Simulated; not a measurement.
# Dielectric response of CaF2 (110) films, part 4 of 7

How well do thin fluorite CaF2 (110) films screen a perpendicular field?

Plane-wave DFT, PBE, built-in PAW (the session's first sound run).

So far. Step 14 (Response with the atoms held, 15 atoms, units 5): The induced dipole is that of a conductor 5.74 Å thick. Step 15 (Relaxation, 18 atoms, units 6): The gap is 5.71 eV, with the valence edge 6.74 eV and the conduction edge 1.03 eV under the upper vacuum level.

### 16. The relaxed film, single point, 18 atoms, units 6

The next thickness, treated alike, so that differences show the interior and the faces cancel.

Input file input.yaml:

```yaml
crystal:
  lattice:
    - [3.86080303, 0.0, 0.0]
    - [0.0, 5.46, 0.0]
    - [0.0, 0.0, 27.6520075632]
  atoms:
    - { symbol: Ca, position: [0.5, 0.5, 0.3288407613] }
    - { symbol: F, position: [0.0, 0.738736679, 0.3220710636] }
    - { symbol: F, position: [0.0, 0.261263321, 0.3220710636] }
    - { symbol: Ca, position: [0.0, 0.0, 0.3898999244] }
    - { symbol: F, position: [0.5, 0.249893829, 0.3942141774] }
    - { symbol: F, position: [0.5, 0.750106171, 0.3942141774] }
    - { symbol: Ca, position: [0.5, 0.5, 0.4662241984] }
    - { symbol: F, position: [0.0, 0.7508463684, 0.4639931127] }
    - { symbol: F, position: [0.0, 0.2491536316, 0.4639931127] }
    - { symbol: Ca, position: [0.0, 0.0, 0.5337758063] }
    - { symbol: F, position: [0.5, 0.250846359, 0.5360068863] }
    - { symbol: F, position: [0.5, 0.749153641, 0.5360068863] }
    - { symbol: Ca, position: [0.5, 0.5, 0.6101000793] }
    - { symbol: F, position: [0.0, 0.7498938372, 0.6057858208] }
    - { symbol: F, position: [0.0, 0.2501061628, 0.6057858208] }
    - { symbol: Ca, position: [0.0, 0.0, 0.6711592395] }
    - { symbol: F, position: [0.5, 0.2387366749, 0.6779289347] }
    - { symbol: F, position: [0.5, 0.7612633251, 0.6779289347] }
kpoints:
  mp_grid: { grid: [8, 6, 1] }
hamiltonian:
  xc: pbe
scf:
  occupations: { method: fixed }
  convergence: { dr2_threshold: 1.0e-09 }
efield:
  axis: 3
  dipole_correction: true
  ramp_position: 0.97
  ramp_width: 0.06
output:
  eigenvalues: true
  write_potential: true
  write_density: true
  volumetric_format: npy
```

Command:

```bash
$ dft run input.yaml --threads 16 --pin off --max-ram 32768MiB --backend cpu --events-out ev --progress --plain --runs-dir out
```

Numbers of over 12 decimals in the logs are rounded to 6 here.

Log:

```text
[...]
Crystal: 18 atoms, lattice volume = 582.904 Å³
Basis set: ecut = 420 eV, 11391 PW (Γ)
Bands: 90, of which v1, the nominal top of the filled ones, is band 72 counted from 1 (71 counted from 0)
Symmetry: 4 space group operations
k-points: 20 of 48
[...]
k-point 1: bands = [... 68 lower, -3.0476, -3.0025, -2.4422, -2.4417, 3.5679, 3.6004, 4.6597, 5.0691, ... 14 higher]
  k-point 2: bands = [... 68 lower, -3.0527, -3.0524, -2.7968, -2.7952, 3.9533, 3.9671, 5.0940, 5.2975, ... 14 higher]
  k-point 19: bands = [... 68 lower, -3.0035, -3.0034, -2.9711, -2.9710, 5.4928, 5.4928, 5.5152, 5.5152, ... 14 higher]
[key lines of the parts left out:]
SCF converged after 9 iterations
Free energy (F): -20637.313315 eV
Fermi energy:    -2.294412 eV
Dipole field:    D = -0.000003 V/Å  (p = -0.000010 e·Å, saw-weighted, corrected)
Work function:   Φ+ = 6.7392 eV   Φ− = 6.7392 eV
```

Run time: 12 s. Hardware: 16 threads of Arm Neoverse V1, shared host; peak memory 4 GiB; 3.2 min of CPU time.

The gap is 5.72 eV, with the valence edge 6.74 eV and the conduction edge 1.02 eV under the upper vacuum level.

### 17. Atoms held, 18 atoms, units 6, field 0.05 V/Å

input.yaml, as its differences from that of step 16:

```diff
@@ -30,3 +30,3 @@
   occupations: { method: fixed }
-  convergence: { dr2_threshold: 1.0e-09 }
+  convergence: { dr2_threshold: 1.0e-10 }
 efield:
@@ -36,4 +36,4 @@
   ramp_width: 0.06
+  amplitude: 0.05
 output:
-  eigenvalues: true
   write_potential: true
```

Log:

```text
[...]
Crystal: 18 atoms, lattice volume = 582.904 Å³
Basis set: ecut = 420 eV, 11391 PW (Γ)
Bands: 90, of which v1, the nominal top of the filled ones, is band 72 counted from 1 (71 counted from 0)
Symmetry: 4 space group operations
k-points: 20 of 48
[...]
k-point 0: bands = [... 68 lower, -2.9453, -2.8449, -2.4016, -2.1883, 3.2650, 3.6141, 4.3910, 4.8723, ... 14 higher]
  k-point 1: bands = [... 68 lower, -3.0006, -2.9534, -2.5486, -2.3353, 3.4051, 3.7571, 4.5437, 5.0516, ... 14 higher]
  k-point 2: bands = [... 68 lower, -3.0711, -2.9674, -2.9019, -2.6898, 3.7808, 4.1346, 4.9649, 5.1732, ... 14 higher]
  k-point 19: bands = [... 68 lower, -3.0642, -3.0471, -2.9289, -2.8728, 5.3529, 5.4530, 5.5134, 5.6314, ... 14 higher]
[key lines of the parts left out:]
SCF converged after 12 iterations
Free energy (F): -20637.314309 eV
Fermi energy:    -2.188341 eV
Dipole field:    D = 0.012350 V/Å  (p = 0.039784 e·Å, saw-weighted, corrected)
```

The job ended after 14 s (16 threads; peak memory 3.9 GiB; 3.6 min of CPU time).

The dipole is 0.0398 e·Å, and the gap on the mesh 5.453 eV.

### 18. Atoms held, 18 atoms, units 6, field -0.05 V/Å

input.yaml, as its differences from that of step 17:

```diff
@@ -36,3 +36,3 @@
   ramp_width: 0.06
-  amplitude: 0.05
+  amplitude: -0.05
 output:
```

Log:

```text
[...]
Crystal: 18 atoms, lattice volume = 582.904 Å³
Basis set: ecut = 420 eV, 11391 PW (Γ)
Bands: 90, of which v1, the nominal top of the filled ones, is band 72 counted from 1 (71 counted from 0)
Symmetry: 4 space group operations
k-points: 20 of 48
[...]
k-point 0: bands = [... 68 lower, -2.9454, -2.8449, -2.4015, -2.1884, 3.2654, 3.6138, 4.3897, 4.8720, ... 14 higher]
  k-point 1: bands = [... 68 lower, -3.0006, -2.9535, -2.5485, -2.3354, 3.4055, 3.7568, 4.5423, 5.0514, ... 14 higher]
  k-point 2: bands = [... 68 lower, -3.0711, -2.9675, -2.9018, -2.6899, 3.7812, 4.1344, 4.9635, 5.1734, ... 14 higher]
  k-point 19: bands = [... 68 lower, -3.0641, -3.0471, -2.9289, -2.8729, 5.3528, 5.4531, 5.5134, 5.6313, ... 14 higher]
[key lines of the parts left out:]
SCF converged after 12 iterations
Free energy (F): -20637.314310 eV
Fermi energy:    -2.188433 eV
Dipole field:    D = -0.012357 V/Å  (p = -0.039805 e·Å, saw-weighted, corrected)
```

Run time: 14 s. Hardware: 16 threads; peak memory 3.9 GiB.

The dipole is -0.0398 e·Å, and the gap on the mesh 5.454 eV.

### 19. Response with the atoms held, 18 atoms, units 6

This step: plane-wave DFT, PBE, built-in PAW; response to a field along the normal, atoms held.

Local field over the applied field, running mean. From the potentials at -0.05 and 0.05 V/Å; running mean over 1.93 Å, taken twice. Table of local field over applied field by z:

```
z (Å)  local field over applied field
    5                           0.998
    6                           0.984
    7                           0.896
    8                           0.676
    9                           0.473
   10                           0.418
   11                           0.436
   12                           0.447
   13                           0.440
   14                           0.436
   15                           0.443
   16                           0.446
   17                           0.428
   18                           0.422
   19                           0.528
   20                           0.762
   21                           0.942
   22                           0.993
   23                           0.999
```

The induced dipole is that of a conductor 6.83 Å thick.

### 20. Field on, atoms free, 18 atoms, units 6, field 0.05 V/Å

This step: plane-wave DFT, PBE, built-in PAW.

The same pair of relaxations in the field for this thickness.

input.yaml, as its differences from that of step 18:

```diff
@@ -36,3 +36,6 @@
   ramp_width: 0.06
-  amplitude: -0.05
+  amplitude: 0.05
+relax:
+  f_tol: 0.0006
+  max_steps: 70
 output:
```

Log:

```text
[...]
Crystal: 18 atoms, lattice volume = 582.904 Å³
Basis set: ecut = 420 eV, 11391 PW (Γ), exchange–correlation on 54×80×384 points (8 copies of the dense FFT grid, shifted against one another)
Bands: 90, of which v1, the nominal top of the filled ones, is band 72 counted from 1 (71 counted from 0)
Symmetry: 4 space group operations
k-points: 20 of 48
[...]
- { symbol: Ca, position: [0.0, 0, 0.533856] }
    - { symbol: F, position: [0.5, 0.250777, 0.535947] }
    - { symbol: F, position: [0.5, 0.749223, 0.535947] }
    - { symbol: Ca, position: [0.5, 0.5, 0.610149] }
    - { symbol: F, position: [0.0, 0.749901, 0.605744] }
    - { symbol: F, position: [0.0, 0.250099, 0.605744] }
    - { symbol: Ca, position: [0.0, 0, 0.671231] }
    - { symbol: F, position: [0.5, 0.238747, 0.677811] }
    - { symbol: F, position: [0.5, 0.761253, 0.677811] }
[key lines of the parts left out:]
SCF converged after 5 iterations
Free energy (F): -20637.313947 eV
Fermi energy:    -2.273191 eV
Dipole field:    D = 0.019861 V/Å  (p = 0.063978 e·Å, saw-weighted, corrected)
```

Elapsed: 30 s, on 16 threads; peak memory 3.9 GiB.

Hardly anything moved in the relaxation; the energy changed by under 0.2 meV an atom.

The relaxation took 4 steps and lowered the energy by 6.1e-4 eV; the largest force on the free atoms ends at 5.5e-4 eV/Å.

The dipole is 0.0640 e·Å, and the gap on the mesh 5.632 eV.

### 21. Field on, atoms free, 18 atoms, units 6, field -0.05 V/Å

The opposite sign, again from the field-free geometry; the difference of the two cancels what relaxes without a field.

input.yaml, as its differences from that of step 20:

```diff
@@ -36,3 +36,3 @@
   ramp_width: 0.06
-  amplitude: 0.05
+  amplitude: -0.05
 relax:
```

Log:

```text
[...]
Crystal: 18 atoms, lattice volume = 582.904 Å³
Basis set: ecut = 420 eV, 11391 PW (Γ), exchange–correlation on 54×80×384 points (8 copies of the dense FFT grid, shifted against one another)
Bands: 90, of which v1, the nominal top of the filled ones, is band 72 counted from 1 (71 counted from 0)
Symmetry: 4 space group operations
k-points: 20 of 48
[...]
- { symbol: Ca, position: [0, 0, 0.533668] }
    - { symbol: F, position: [0.5, 0.250825, 0.536033] }
    - { symbol: F, position: [0.5, 0.749175, 0.536033] }
    - { symbol: Ca, position: [0.5, 0.5, 0.609978] }
    - { symbol: F, position: [0, 0.749771, 0.605779] }
    - { symbol: F, position: [0, 0.250229, 0.605779] }
    - { symbol: Ca, position: [0, 0, 0.671018] }
    - { symbol: F, position: [0.5, 0.238790, 0.677978] }
    - { symbol: F, position: [0.5, 0.761210, 0.677978] }
[key lines of the parts left out:]
SCF converged after 5 iterations
Free energy (F): -20637.313947 eV
Fermi energy:    -2.273192 eV
Dipole field:    D = -0.019861 V/Å  (p = -0.063979 e·Å, saw-weighted, corrected)
```

Elapsed: 30 s, on 16 threads; peak memory 3.9 GiB; 7.6 min of CPU time.

Hardly anything moved in the relaxation; the energy changed by under 0.2 meV an atom.

The relaxation took 4 steps and lowered the energy by 6.1e-4 eV; the largest force on the free atoms ends at 5.5e-4 eV/Å.

The dipole is -0.0640 e·Å, and the gap on the mesh 5.632 eV.

### 22. Response with the atoms relaxed, 18 atoms, units 6

This step: plane-wave DFT, PBE, built-in PAW; response to a field along the normal, atoms relaxed.

Local field over the applied field, running mean. From the potentials at -0.05 and 0.05 V/Å; running mean over 1.93 Å, taken twice. Table of local field over applied field by z:

z (Å), local field over applied field and a bar from the least value:
```
      4.5      1.000 ##############################
      5.0      0.999 ##############################
      5.5      0.995 ##############################
      6.0      0.983 ##############################
      6.5      0.932 ############################
      7.0      0.839 #########################
      7.5      0.707 #####################
      8.0      0.481 ###############
      8.5      0.308 ##########
      9.0      0.131 #####
      9.5     -0.025 
     10.0     -0.001 #
     10.5      0.010 #
     11.0      0.095 ####
     11.5      0.194 #######
     12.0      0.180 ######
     12.5      0.163 ######
     13.0      0.104 ####
     13.5      0.063 ###
     14.0      0.064 ###
     14.5      0.086 ###
     15.0      0.149 #####
     15.5      0.176 ######
     16.0      0.196 #######
     16.5      0.133 #####
     17.0      0.024 ##
     17.5      0.006 #
     18.0     -0.033 
     18.5      0.073 ###
     19.0      0.261 #########
     19.5      0.415 #############
     20.0      0.648 ####################
     20.5      0.806 ########################
     21.0      0.905 ###########################
     21.5      0.975 #############################
     22.0      0.993 ##############################
     22.5      0.998 ##############################
     23.0      0.999 ##############################
     23.5      1.000 ##############################
```

The induced dipole is that of a conductor 10.98 Å thick.

### 23. Relaxing the film, 21 atoms, units 7

This step: plane-wave DFT, PBE, built-in PAW.

System of this step: CaF2 (110), 7 units. The cell holds 21 atoms: 7 Ca and 14 F. Its edges and angles: a = 3.861 Å, b = 5.460 Å, c = 29.582 Å, α = 90.0°, β = 90.0°, γ = 90.0°. It derives from CaF2 (fluorite CaF2). Vacuum lies along c.

The next thickness, treated alike, so that differences show the interior and the faces cancel.

Input file input.yaml:

```yaml
crystal:
  lattice:
    - [3.86080303, 0.0, 0.0]
    - [0.0, 5.46, 0.0]
    - [0.0, 0.0, 29.5824090758]
  atoms:
    - { symbol: Ca, position: [0.5, 0.5, 0.3042348572] }
    - { symbol: F, position: [0.0, 0.75, 0.3042348572] }
    - { symbol: F, position: [0.0, 0.25, 0.3042348572] }
    - { symbol: Ca, position: [0.0, 0.0, 0.3694899048] }
    - { symbol: F, position: [0.5, 0.25, 0.3694899048] }
    - { symbol: F, position: [0.5, 0.75, 0.3694899048] }
    - { symbol: Ca, position: [0.5, 0.5, 0.4347449524] }
    - { symbol: F, position: [0.0, 0.75, 0.4347449524] }
    - { symbol: F, position: [0.0, 0.25, 0.4347449524] }
    - { symbol: Ca, position: [0.0, 0.0, 0.5] }
    - { symbol: F, position: [0.5, 0.25, 0.5] }
    - { symbol: F, position: [0.5, 0.75, 0.5] }
    - { symbol: Ca, position: [0.5, 0.5, 0.5652550476] }
    - { symbol: F, position: [0.0, 0.75, 0.5652550476] }
    - { symbol: F, position: [0.0, 0.25, 0.5652550476] }
    - { symbol: Ca, position: [0.0, 0.0, 0.6305100952] }
    - { symbol: F, position: [0.5, 0.25, 0.6305100952] }
    - { symbol: F, position: [0.5, 0.75, 0.6305100952] }
    - { symbol: Ca, position: [0.5, 0.5, 0.6957651428] }
    - { symbol: F, position: [0.0, 0.75, 0.6957651428] }
    - { symbol: F, position: [0.0, 0.25, 0.6957651428] }
kpoints:
  mp_grid: { grid: [8, 6, 1] }
hamiltonian:
  xc: pbe
scf:
  occupations: { method: fixed }
  convergence: { dr2_threshold: 1.0e-09 }
efield:
  axis: 3
  dipole_correction: true
  ramp_position: 0.97
  ramp_width: 0.06
relax:
  f_tol: 0.003
  max_steps: 100
output:
  write_potential: true
  write_density: true
  volumetric_format: npy
```

Log:

```text
[...]
Crystal: 21 atoms, lattice volume = 623.597 Å³
Basis set: ecut = 420 eV, 12237 PW (Γ), exchange–correlation on 54×80×400 points (8 copies of the dense FFT grid, shifted against one another)
Bands: 105, of which v1, the nominal top of the filled ones, is band 84 counted from 1 (83 counted from 0)
Symmetry: 4 space group operations
k-points: 20 of 48
[...]
- { symbol: F, position: [0, 0.750965, 0.566649] }
    - { symbol: F, position: [0, 0.249035, 0.566649] }
    - { symbol: Ca, position: [0, -1.210342561295522e-19, 0.635789] }
    - { symbol: F, position: [0.5, 0.249891, 0.632159] }
    - { symbol: F, position: [0.5, 0.750109, 0.632159] }
    - { symbol: Ca, position: [0.5, 0.5, 0.693320] }
    - { symbol: F, position: [0, 0.738802, 0.699454] }
    - { symbol: F, position: [0, 0.261198, 0.699454] }
[key lines of the parts left out:]
SCF converged after 5 iterations
Free energy (F): -24077.110545 eV
Fermi energy:    -1.870317 eV
Dipole field:    D = 0.000000 V/Å  (p = 0.000001 e·Å, saw-weighted, corrected)
Work function:   Φ+ = 6.7139 eV   Φ− = 6.7139 eV
```

Wall time 67 s (16 threads); peak memory 4.8 GiB.

Relaxation path:

```
step  energy less that of the first step (eV)  largest force component (eV/Å)
   1                                   0.0000                          1.2025
   2                                  -0.1807                          0.5588
   3                                  -0.3163                          0.1327
   4                                  -0.3210                          0.1172
   5                                  -0.3234                          0.0470
   6                                  -0.3239                          0.0046
   7                                  -0.3239                          0.0002
```

The run keeps the 4 symmetry operations that it works with, so distortions that break them were not tested.

The atoms that moved most (Å):

```
atom     dx      dy      dz  length
Ca16  0.000   0.000   0.156   0.156
 Ca4  0.000   0.000  -0.156   0.156
  F2  0.000  -0.061  -0.109   0.125
  F3  0.000   0.061  -0.109   0.125
 F20  0.000  -0.061   0.109   0.125
 F21  0.000   0.061   0.109   0.125
 Ca1  0.000   0.000   0.072   0.072
Ca19  0.000   0.000  -0.072   0.072
```

The relaxation took 7 steps and lowered the energy by 0.32 eV; the largest force on the free atoms ends at 1.6e-4 eV/Å.

The gap is 5.70 eV, with the valence edge 6.71 eV and the conduction edge 1.01 eV under the upper vacuum level.

### 24. Single point on the relaxed film, 21 atoms, units 7

The next thickness, treated alike, so that differences show the interior and the faces cancel.

Input file input.yaml:

```yaml
crystal:
  lattice:
    - [3.86080303, 0.0, 0.0]
    - [0.0, 5.46, 0.0]
    - [0.0, 0.0, 29.5824090758]
  atoms:
    - { symbol: Ca, position: [0.5, 0.5, 0.306680163] }
    - { symbol: F, position: [0.0, 0.7388023655, 0.3005458306] }
    - { symbol: F, position: [0.0, 0.2611976345, 0.3005458306] }
    - { symbol: Ca, position: [0.0, 0.0, 0.3642108165] }
    - { symbol: F, position: [0.5, 0.2498909775, 0.3678410165] }
    - { symbol: F, position: [0.5, 0.7501090225, 0.3678410165] }
    - { symbol: Ca, position: [0.5, 0.5, 0.4345278228] }
    - { symbol: F, position: [0.0, 0.750965053, 0.4333512127] }
    - { symbol: F, position: [0.0, 0.249034947, 0.4333512127] }
    - { symbol: Ca, position: [0.0, 0.0, 0.5000000006] }
    - { symbol: F, position: [0.5, 0.2508543619, 0.5000000003] }
    - { symbol: F, position: [0.5, 0.7491456381, 0.5000000003] }
    - { symbol: Ca, position: [0.5, 0.5, 0.5654721781] }
    - { symbol: F, position: [0.0, 0.7509650522, 0.5666487869] }
    - { symbol: F, position: [0.0, 0.2490349478, 0.5666487869] }
    - { symbol: Ca, position: [0.0, 0.0, 0.6357891843] }
    - { symbol: F, position: [0.5, 0.2498909776, 0.632158983] }
    - { symbol: F, position: [0.5, 0.7501090224, 0.632158983] }
    - { symbol: Ca, position: [0.5, 0.5, 0.6933198372] }
    - { symbol: F, position: [0.0, 0.7388023657, 0.6994541688] }
    - { symbol: F, position: [0.0, 0.2611976343, 0.6994541688] }
kpoints:
  mp_grid: { grid: [8, 6, 1] }
hamiltonian:
  xc: pbe
scf:
  occupations: { method: fixed }
  convergence: { dr2_threshold: 1.0e-09 }
efield:
  axis: 3
  dipole_correction: true
  ramp_position: 0.97
  ramp_width: 0.06
output:
  eigenvalues: true
  write_potential: true
  write_density: true
  volumetric_format: npy
```

Log:

```text
[...]
Crystal: 21 atoms, lattice volume = 623.597 Å³
Basis set: ecut = 420 eV, 12237 PW (Γ)
Bands: 105, of which v1, the nominal top of the filled ones, is band 84 counted from 1 (83 counted from 0)
Symmetry: 4 space group operations
k-points: 20 of 48
[...]
k-point 1: bands = [... 80 lower, -2.5922, -2.5485, -2.0182, -2.0175, 3.9746, 3.9927, 5.0549, 5.3730, ... 17 higher]
  k-point 2: bands = [... 80 lower, -2.6552, -2.6056, -2.3732, -2.3719, 4.3547, 4.3626, 5.4903, 5.7029, ... 17 higher]
  k-point 19: bands = [... 80 lower, -2.6353, -2.5554, -2.5472, -2.5467, 5.8927, 5.8929, 5.8930, 5.9637, ... 17 higher]
[key lines of the parts left out:]
SCF converged after 8 iterations
Free energy (F): -24077.111630 eV
Fermi energy:    -1.870348 eV
Dipole field:    D = 0.000000 V/Å  (p = 0.000001 e·Å, saw-weighted, corrected)
Work function:   Φ+ = 6.7139 eV   Φ− = 6.7140 eV
```

Run time: 17 s. Hardware: 16 threads; peak memory 4.8 GiB; 4.3 min of CPU time.

The gap is 5.70 eV, with the valence edge 6.71 eV and the conduction edge 1.01 eV under the upper vacuum level.

(Continued in part 5 of 7.)

[Logs are printed without paths, hosts, clocks, repeated set-up lines and the standing remarks that a program may print on its own settings, such as how far it seeks lower states.]

[Hosts, paths, dates, database ids (printed as entryN), source tags and the programs' standing remarks are cut or masked in the printed files.]

[Maps of the electrostatic potential energy from the program leave out the sawtooth potential of an applied field or a dipole correction, so their vacuum need not be flat; planar profiles and work functions include it.]
